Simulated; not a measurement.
# Simulated STM of Au(110)-(1x3)-C, hollow site, part 2 of 4

Aim: Tersoff-Hamann images and vacuum spectra of Au(110)-(1x3)-C, hollow site.

Plane-wave DFT, PBE-D3(BJ), built-in PAW (the session's first sound run).

So far, work function, upper face (eV): step 2 (relaxation) 5.15.

## (3) Band densities for the images

This step: plane-wave DFT, PBE-D3(BJ), built-in PAW; Tersoff-Hamann images.

In the Tersoff-Hamann model the current follows the density of the states between the Fermi level and the bias, at the tip's place. That density is a faint tail, so the mesh is dense, empty bands are added and converged tightly, and narrow windows give the spectrum.

The input, input.yaml:

```yaml
crystal:
  lattice:
    - [12.24, 0.0, 0.0]
    - [0.0, 2.8849956672, 0.0]
    - [0.0, 0.0, 23.2699913345]
  atoms:
    - { symbol: Au, position: [1.7e-09, 0.0, 0.3652773169] }
    - { symbol: Au, position: [0.3333333317, 0.0, 0.3652773169] }
    - { symbol: Au, position: [0.6666666667, 0.0, 0.3652773169] }
    - { symbol: Au, position: [0.1666666667, 0.5, 0.4272669332] }
    - { symbol: Au, position: [0.5000000017, 0.5, 0.4272669332] }
    - { symbol: Au, position: [0.8333333317, 0.5, 0.4272669332] }
    - { symbol: Au, position: [-0.0181987821, 0.0, 0.4976213294] }
    - { symbol: Au, position: [0.3515321154, 0.0, 0.4976213294] }
    - { symbol: Au, position: [0.6666666667, 0.0, 0.4911069025] }
    - { symbol: Au, position: [0.1666666667, 0.5, 0.5423199989] }
    - { symbol: Au, position: [0.4744797761, 0.5, 0.5870326723] }
    - { symbol: Au, position: [0.8588535572, 0.5, 0.5870326723] }
    - { symbol: Au, position: [0.0361014432, 0.0, 0.6387314433] }
    - { symbol: Au, position: [0.2972318901, 0.0, 0.6387314433] }
    - { symbol: Au, position: [0.6666666667, 0.0, 0.6089508321] }
    - { symbol: C, position: [0.1666666667, 0.5, 0.633432725] }
kpoints:
  mp_grid: { grid: [6, 20, 1] }
hamiltonian:
  xc: pbe
  dispersion: d3bj
scf:
  occupations: { method: fermi_dirac, width: 0.05 }
  convergence: { dr2_threshold: 1.0e-09 }
  n_extra_bands: 31
efield:
  axis: 3
  dipole_correction: true
  ramp_position: 0.97
  ramp_width: 0.06
output:
  band_densities:
    - { e_range: [-0.2, 0] }
    - { e_range: [-0.7, 0] }
    - { e_range: [-1.5, 0] }
    - { e_range: [0, 0.2] }
    - { e_range: [0, 0.7] }
    - { e_range: [0, 1.5] }
    - { e_range: [-2.0, -1.8] }
    - { e_range: [-1.8, -1.6] }
    - { e_range: [-1.6, -1.4] }
    - { e_range: [-1.4, -1.2] }
    - { e_range: [-1.2, -1.0] }
    - { e_range: [-1.0, -0.8] }
    - { e_range: [-0.8, -0.6] }
    - { e_range: [-0.6, -0.4] }
    - { e_range: [-0.4, -0.2] }
    - { e_range: [0.2, 0.4] }
    - { e_range: [0.4, 0.6] }
    - { e_range: [0.6, 0.8] }
    - { e_range: [0.8, 1.0] }
    - { e_range: [1.0, 1.2] }
    - { e_range: [1.2, 1.4] }
    - { e_range: [1.4, 1.6] }
    - { e_range: [1.6, 1.8] }
    - { e_range: [1.8, 2.0] }
  band_residual_tolerance: 0.0001
  dos: { projected: true, e_range: [-5, 4] }
  write_potential: true
  write_density: true
  volumetric_format: npy
```

Command:

```console
$ dft run input.yaml --threads 4 --pin off --max-ram 12288MiB --backend cpu --events-out ev --progress --plain --runs-dir out
```

Numbers of over 12 decimals in the logs are rounded to 6 here.

Log:

```text
[...]
Crystal: 16 atoms, lattice volume = 821.718 Å³
Basis set: ecut = 420 eV, 16009 PW (Γ)
Bands: 176, of which v1, the nominal top of the filled ones, is band 145 counted from 1 (144 counted from 0)
Symmetry: 4 space group operations
[...]
k-points: 44 of 120
[...]
SCF iter   1: F=—  HF=-197489.943664 eV  |F-HF|=—  |Δ(HF+E_count)|=         —  Δρ=3.81e-3  dr2=8.87e-1  ethr=1.77e-3  p=-0.050 e·Å  D=-1.10e-2 V/Å  ΔV_dip=0.26 eV  dr2_dipole=1.83e-1  V_vac-E_F(+/−)=5.00/4.75 eV  ⟨swp⟩=7.1  Hψ=31100  notcnv=0  defer=580
[...]
SCF iter  11: F=-197489.937916 eV  HF=-197489.937916 eV  |F-HF|=1.22e-9  |Δ(HF+E_count)|=   7.97e-9  Δρ=1.45e-7  dr2=2.54e-10  ethr=1.00e-12  p=-0.012 e·Å  D=-2.59e-3 V/Å  ΔV_dip=0.06 eV  dr2_dipole=3.47e-11  V_vac-E_F(+/−)=5.17/5.11 eV  ⟨swp⟩=22.1  Hψ=37775  notcnv=0
SCF 1 converged in 11 iterations: F = -197489.937916 eV  dr2 = 2.54e-10
[...]
WARN: The output density's exchange-correlation potential varies sharply where the density is thin. Do not read a vacuum level from v_tot or v_xc, or from such a field of the output density. On a cell that repeats whose density bears no net charge and no dipole along the vacuum's axis use v_es (v_loc + v_h of the components); under efield.dipole_correction with no amplitude use v_es + v_field, which holds any externa [...]
SCF converged after 11 iterations
Free energy (F): -197489.937916 eV
[...]
Internal energy: -197489.893697 eV  (E = F + TS)
E sigma→0 (E₀):  -197489.915807 eV
Entropy (-TS):   -0.044219 eV (-2.764 meV/atom)
Fermi energy:    2.939357 eV
Dipole field:    D = -0.002581 V/Å  (p = -0.011723 e·Å, saw-weighted, corrected)
Work function:   Φ+ = 5.1707 eV   Φ− = 5.1107 eV
[...]
--- Band table (eV; the first three rows and the last of 44) ---
  k-point 0: bands = [... 141 lower, 1.4010, 1.5014, 1.5674, 1.7585, 1.8492, 1.9824, 2.5405, 2.6406, ... 27 higher]
  k-point 1: bands = [... 141 lower, 1.3398, 1.4497, 1.6481, 1.8444, 2.0237, 2.0747, 2.6367, 2.7649, ... 27 higher]
  k-point 2: bands = [... 141 lower, 1.2801, 1.6144, 1.8577, 2.0457, 2.3103, 2.3585, 2.8803, 3.0635, ... 27 higher]
  k-point 43: bands = [... 141 lower, 3.5121, 3.5578, 3.9573, 3.9666, 4.0866, 4.4250, 4.5873, 4.9190, ... 27 higher]
--- Band densities, each state counted as filled ---
  window                                       electrons  max residual (eV)  cut levels
  e_range: [-0.2, 0]                            0.800000             2.8e-6           0
  e_range: [-0.7, 0]                            3.966667             2.8e-6           0
  e_range: [-1.5, 0]                           10.016667             2.8e-6           0
  e_range: [0, 0.2]                             1.266667             1.8e-5           0
  e_range: [0, 0.7]                             3.983333             5.0e-5           0
  e_range: [0, 1.5]                             8.450000             5.0e-5           0
  e_range: [-2, -1.8]                           6.350000             2.1e-6           0
  e_range: [-1.8, -1.6]                         5.733333             2.0e-6           0
  e_range: [-1.6, -1.4]                         2.366667             1.8e-6           0
  e_range: [-1.4, -1.2]                         1.483333             1.8e-6           0
  e_range: [-1.2, -1]                           1.400000             1.8e-6           0
  e_range: [-1, -0.8]                           1.416667             1.9e-6           0
  e_range: [-0.8, -0.6]                         1.050000             2.1e-6           0
  e_range: [-0.6, -0.4]                         1.566667             2.2e-6           0
  e_range: [-0.4, -0.2]                         1.083333             1.7e-6           0
  e_range: [0.2, 0.4]                           1.216667             2.4e-5           0
  e_range: [0.4, 0.6]                           0.850000             5.0e-5           0
  e_range: [0.6, 0.8]                           1.333333             4.7e-5           0
  e_range: [0.8, 1]                             0.950000             3.1e-5           0
  e_range: [1, 1.2]                             1.133333             3.2e-5           0
  e_range: [1.2, 1.4]                           1.150000             3.4e-5           0
  e_range: [1.4, 1.6]                           1.033333             2.6e-5           0
  e_range: [1.6, 1.8]                           1.283333             2.7e-5           0
  e_range: [1.8, 2]                             0.916667             2.3e-5           0
```

The job ended after 5.4 min (4 threads of Arm Neoverse V2, shared host; peak memory 7.3 GiB; 21 min of CPU time).

The column dr2 measures how far the density is from self-consistency, as an energy; F and HF (Harris–Foulkes) agree once it is small.

Numbers from this step:

| Quantity | Value |
| --- | --- |
| energy at zero smearing | -197489.9158 eV |
| work function, upper face | 5.171 eV |
| work function, lower face | 5.111 eV |
| dipole along the normal | -0.01172 e·Å |
| decay constant at -0.2 V | 1.253 Å⁻¹ |
| decay constant at -0.7 V | 1.275 Å⁻¹ |
| decay constant at -1.5 V | 1.296 Å⁻¹ |
| decay constant at +0.2 V | 1.273 Å⁻¹ |
| decay constant at +0.7 V | 1.243 Å⁻¹ |
| decay constant at +1.5 V | 1.128 Å⁻¹ |
| step between the vacuum levels | 0.06006 eV |

Tip height over the top atom over a1 and a2. Constant current at the density 5.253e-05 e/Å^3, sample bias +0.2 V.

Ten even steps from '0' (1.79 Å) to '9' (2.88 Å):
```
999987899998742001233321002478
999987899998742001233321002478
999887889998642001233321002468
999887889998642001223221002468
899887889987641001223221001467
888887888887531000122210001357
888887888887531000122210001357
788877788876531000122210001356
788877788876531000122210001356
788877788876431000122210001346
788877788876531000122210001356
788877788876531000122210001356
888887888887531000122210001357
888887888887531000122210001357
899887889987641001223221001467
999887889998642001223221002468
999887889998642001233321002468
999987899998742001233321002478
999987899998742001233321002478
999987899998752001233321002578
```
Columns: a1 from 0 to 0.967; rows upwards: a2 from 0 to 0.95.

Tip height over the top atom over a1 and a2. Constant current at the density 3.760e-04 e/Å^3, sample bias +1.5 V.

Ten even steps from '_' (2.15 Å) to '@' (2.76 Å):
```
@@@@%%**--..--**%%@@@@@@##==::__..--++******++--..__::==##@@
@@@@%%**--::--**%%@@@@%%##==::__..--++******++--..__::==##%%
@@@@%%**==::==**%%@@@@%%**==..__..--++******++--..__..==**%%
@@@@%%**==--==**%%@@@@%%**==..__..--++******++--..__..==**%%
%%%%##**==--==**##%%%%%%**--..__..--==++**++==--..__..--**%%
%%%%##++======++##%%%%##**--..__..--==++**++==--..__..--**##
%%##**++======++**##%%##++--..__..::==++**++==::..__..--++##
####**++++++++++**######++--______::==++++++==::______--++##
####**++++++++++**####**++--______::==++++++==::______--++**
####**++++++++++**####**++::______::==++++++==::______::++**
####**++++++++++**####**++--______::==++++++==::______--++**
####**++++++++++**######++--______::==++++++==::______--++##
%%##**++======++**##%%##++--..__..::==++**++==::..__..--++##
%%%%##++======++##%%%%##**--..__..--==++**++==--..__..--**##
%%%%##**==--==**##%%%%%%**--..__..--==++**++==--..__..--**%%
@@@@%%**==--==**%%@@@@%%**==..__..--++******++--..__..==**%%
@@@@%%**==::==**%%@@@@%%**==..__..--++******++--..__..==**%%
@@@@%%**--::--**%%@@@@%%##==::__..--++******++--..__::==##%%
@@@@%%**--..--**%%@@@@@@##==::__..--++******++--..__::==##@@
@@@@%%**--..--**%%@@@@@@##==::__..--++******++--..__::==##@@
```
Columns: a1 from 0 to 0.967; rows upwards: a2 from 0 to 0.95.

Tip height over the top atom over a1 and a2. Constant current at the density 3.932e-05 e/Å^3, sample bias -0.2 V.

Ten even steps from '_' (1.86 Å) to '@' (2.85 Å):
```
@@@@@@%%######%%@@@@@@@@##**--..______......______..--**##@@
@@@@@@%%######%%@@@@@@@@##**--..______......______..--**##@@
@@@@@@%%######%%@@@@@@%%##++--..______......______..--++##%%
@@@@@@%%######%%@@@@@@%%##++--..______......______..--++##%%
@@@@%%%%##**##%%%%@@@@%%##++--..______......______..--++##%%
%%@@%%%%##**##%%%%@@%%%%##++--..______......______..--++##%%
%%%%%%####**####%%%%%%%%**++--..________..________..--++**%%
%%%%%%####**####%%%%%%##**++--..__________________..--++**##
%%%%%%##******##%%%%%%##**++--..__________________..--++**##
%%%%%%##******##%%%%%%##**++--..__________________..--++**##
%%%%%%##******##%%%%%%##**++--..__________________..--++**##
%%%%%%####**####%%%%%%##**++--..__________________..--++**##
%%%%%%####**####%%%%%%%%**++--..________..________..--++**%%
%%@@%%%%##**##%%%%@@%%%%##++--..______......______..--++##%%
@@@@%%%%##**##%%%%@@@@%%##++--..______......______..--++##%%
@@@@@@%%######%%@@@@@@%%##++--..______......______..--++##%%
@@@@@@%%######%%@@@@@@%%##++--..______......______..--++##%%
@@@@@@%%######%%@@@@@@@@##**--..______......______..--**##@@
@@@@@@%%######%%@@@@@@@@##**--..______......______..--**##@@
@@@@@@%%######%%@@@@@@@@##**--..____..........____..--**##@@
```
Columns: a1 from 0 to 0.967; rows upwards: a2 from 0 to 0.95.

Tip height over the top atom over a1 and a2. Constant current at the density 9.893e-07 e/Å^3, sample bias -0.2 V.

Ten even steps from '0' (3.41 Å) to '9' (4.25 Å):
```
999988899999875310000000135789
999988899999865310000000135689
999988899999865310000000135689
999988899999865310000000135689
999988899999865310000000135689
999988899999865310000000135689
999888889998865310000000135688
999888889998765310000000135678
999888889998765310000000135678
999888889998765310000000135678
999888889998765310000000135678
999888889998765310000000135678
999888889998865310000000135688
999988899999865310000000135689
999988899999865310000000135689
999988899999865310000000135689
999988899999865310000000135689
999988899999865310000000135689
999988899999875310000000135789
999988899999875310000000135789
```
Columns: a1 from 0 to 0.967; rows upwards: a2 from 0 to 0.95.

Density over a1 and a2. Constant height 4 Å over the top atom, sample bias -1.5 V.

Values in units of 1e-5 e/Å³, 12 rows by 16 columns, each cell a mean:
```
1.9 1.8 1.5 1.5 1.8 1.9 1.4 0.8 0.4 0.3 0.3 0.3 0.3 0.5 0.8 1.4
1.9 1.8 1.5 1.5 1.8 1.8 1.4 0.8 0.4 0.3 0.3 0.3 0.3 0.5 0.8 1.4
1.8 1.7 1.5 1.5 1.8 1.8 1.3 0.8 0.4 0.3 0.3 0.3 0.3 0.5 0.8 1.4
1.8 1.7 1.4 1.5 1.7 1.7 1.3 0.8 0.4 0.3 0.3 0.3 0.3 0.5 0.8 1.4
1.7 1.7 1.4 1.4 1.7 1.7 1.3 0.7 0.4 0.3 0.3 0.3 0.3 0.5 0.8 1.3
1.7 1.6 1.4 1.4 1.7 1.7 1.3 0.7 0.4 0.3 0.3 0.3 0.3 0.5 0.8 1.3
1.7 1.7 1.4 1.4 1.7 1.7 1.3 0.7 0.4 0.3 0.3 0.3 0.3 0.5 0.8 1.3
1.8 1.7 1.4 1.4 1.7 1.7 1.3 0.8 0.4 0.3 0.3 0.3 0.3 0.5 0.8 1.3
1.8 1.7 1.4 1.5 1.8 1.8 1.3 0.8 0.4 0.3 0.3 0.3 0.3 0.5 0.8 1.4
1.9 1.8 1.5 1.5 1.8 1.8 1.3 0.8 0.4 0.3 0.3 0.3 0.3 0.5 0.8 1.4
1.9 1.8 1.5 1.5 1.8 1.8 1.4 0.8 0.4 0.3 0.3 0.3 0.3 0.5 0.8 1.4
1.9 1.8 1.5 1.5 1.9 1.9 1.4 0.8 0.4 0.3 0.3 0.3 0.3 0.5 0.8 1.4
```
Columns: a1 from 0 to 0.967; rows upwards: a2 from 0 to 0.95.

Table of local density of states 4 A over the top atom by energy, zero at the Fermi level; values in e/(Å³ eV):

| energy (eV) | mean over the cell | over C (atom 16) | over Au (atom 13) |
| --- | --- | --- | --- |
| -1.90 | 3.1e-6 | 5.2e-6 | 6.1e-6 |
| -1.70 | 2.8e-6 | 3.4e-6 | 5.7e-6 |
| -1.50 | 2.4e-6 | 1.9e-6 | 5.2e-6 |
| -1.30 | 5.4e-6 | 2.6e-6 | 9.4e-6 |
| -1.10 | 4.8e-6 | 3.6e-6 | 8.6e-6 |
| -0.90 | 1.2e-5 | 1.8e-5 | 2.1e-5 |
| -0.70 | 9.0e-6 | 1.4e-5 | 1.6e-5 |
| -0.50 | 8.0e-6 | 1.1e-5 | 1.4e-5 |
| -0.30 | 5.9e-6 | 9.7e-6 | 1.1e-5 |
| -0.10 | 4.9e-6 | 6.3e-6 | 9.2e-6 |
| 0.10 | 6.0e-6 | 7.8e-6 | 1.1e-5 |
| 0.30 | 5.0e-6 | 5.5e-6 | 9.4e-6 |
| 0.50 | 3.9e-6 | 3.2e-6 | 6.9e-6 |
| 0.70 | 6.2e-6 | 3.0e-6 | 1.0e-5 |
| 0.90 | 8.8e-6 | 4.1e-6 | 9.3e-6 |
| 1.10 | 1.1e-5 | 6.4e-6 | 1.4e-5 |
| 1.30 | 1.7e-5 | 8.2e-6 | 2.0e-5 |
| 1.50 | 1.5e-5 | 8.7e-6 | 2.2e-5 |
| 1.70 | 3.1e-5 | 2.0e-5 | 4.9e-5 |
| 1.90 | 2.7e-5 | 1.7e-5 | 4.7e-5 |

States from -0.2 to 0 eV. Planar mean of the window's density against height over the top atom:

| height over the top atom (Å) | planar mean of the window's density (e/Å³) |
| --- | --- |
| 1.50 | 3.9e-4 |
| 1.75 | 2.2e-4 |
| 2.00 | 1.3e-4 |
| 2.25 | 7.1e-5 |
| 2.50 | 3.9e-5 |
| 2.75 | 2.2e-5 |
| 3.00 | 1.2e-5 |
| 3.25 | 6.4e-6 |
| 3.50 | 3.5e-6 |
| 3.75 | 1.9e-6 |
| 4.00 | 9.9e-7 |
| 4.25 | 5.3e-7 |
| 4.50 | 2.8e-7 |
| 4.75 | 1.5e-7 |
| 5.00 | 7.9e-8 |
| 5.25 | 4.2e-8 |
| 5.50 | 2.2e-8 |
| 5.75 | 1.2e-8 |
| 6.00 | 6.3e-9 |
| 6.25 | 3.3e-9 |
| 6.50 | 1.8e-9 |
| 6.75 | 9.5e-10 |

Projected DOS per atom over height of the atomic layer and energy from the Fermi level. Layers: Au3 Au3 Au3 Au Au2 Au Au2C from below.

Ten even steps from '_' (0.10 states/eV) to '@' (3.45 states/eV), each cell a mean:
```
______________
______________
______________
______________
______________
______________
______________
______________
______________
____________..
____________..
____________..
..__..____....
==----..::==__
@@##++..==++..
@@++##==@@%%::
@@++%%++%%##--
%%++++++##**==
##++**--******
**++++==**##++
++##******##==
==%%******++--
```
Columns: height of the atomic layer (Å) from 8.5 to 14.8 (not evenly spaced); rows upwards: energy from the Fermi level (eV) from -4.97 to 3.92.

Band density in the ca plane at fractional y = 0.500, with atoms of Au and C within 0.2 Å of it.

Values in units of 1e-2 Å⁻³, 13 rows by 16 columns, each cell a mean:
```
0.0 0.1 0.1 0.1 0.1 0.1 0.1 0.3 0.2 0.1 0.0 0.0 0.0 0.0 0.0 0.0
0.0 0.1 0.2 0.8 0.4 0.1 0.3 1.0 0.3 0.1 0.0 0.0 0.0 0.0 0.0 0.0
0.0 0.1 0.2 0.9 0.4 0.1 0.2 0.6 0.3 0.0 0.0 0.0 0.0 0.0 0.0 0.0
0.1 0.2 0.2 0.2 0.2 0.2 0.1 0.1 0.1 0.0 0.0 0.0 0.0 0.0 0.0 0.0
0.1 0.2 0.2 0.1 0.2 0.2 0.1 0.1 0.1 0.0 0.0 0.0 0.0 0.0 0.0 0.0
0.0 0.1 0.2 0.5 0.3 0.1 0.1 0.2 0.2 0.0 0.0 0.0 0.0 0.0 0.0 0.0
0.0 0.1 0.2 1.0 0.4 0.1 0.3 1.0 0.3 0.1 0.0 0.0 0.0 0.0 0.0 0.0
0.0 0.1 0.2 0.3 0.2 0.1 0.2 0.6 0.2 0.1 0.0 0.0 0.0 0.0 0.0 0.0
0.1 0.2 0.1 0.1 0.1 0.1 0.1 0.1 0.2 0.1 0.0 0.0 0.0 0.0 0.0 0.0
0.0 0.1 0.2 0.3 0.2 0.2 0.3 0.1 0.2 0.1 0.0 0.0 0.0 0.0 0.0 0.0
0.0 0.1 0.3 1.2 0.6 0.7 1.6 0.8 2.4 0.4 0.0 0.0 0.0 0.0 0.0 0.0
0.0 0.1 0.2 0.7 0.4 0.3 0.7 0.4 1.0 0.2 0.0 0.0 0.0 0.0 0.0 0.0
0.1 0.2 0.1 0.1 0.1 0.1 0.1 0.1 0.1 0.1 0.0 0.0 0.0 0.0 0.0 0.0
```
Columns run along c (16.0 Å, from fractional 0.28 to 0.96 of the cell), rows up along a (12.2 Å). Atoms in or near the plane, at fractional coordinates: Au at (0.43, 0.17), Au at (0.43, 0.50), Au at (0.43, 0.83), Au at (0.54, 0.17), Au at (0.59, 0.47), Au at (0.59, 0.86), C at (0.63, 0.17).

(Continued in part 3 of 4.)

[Logs are printed without paths, hosts, clocks, repeated set-up lines and the standing remarks that a program may print on its own settings, such as how far it seeks lower states.]

[Hosts, paths, dates, database ids (printed as entryN), source tags and the programs' standing remarks are cut or masked in the printed files.]
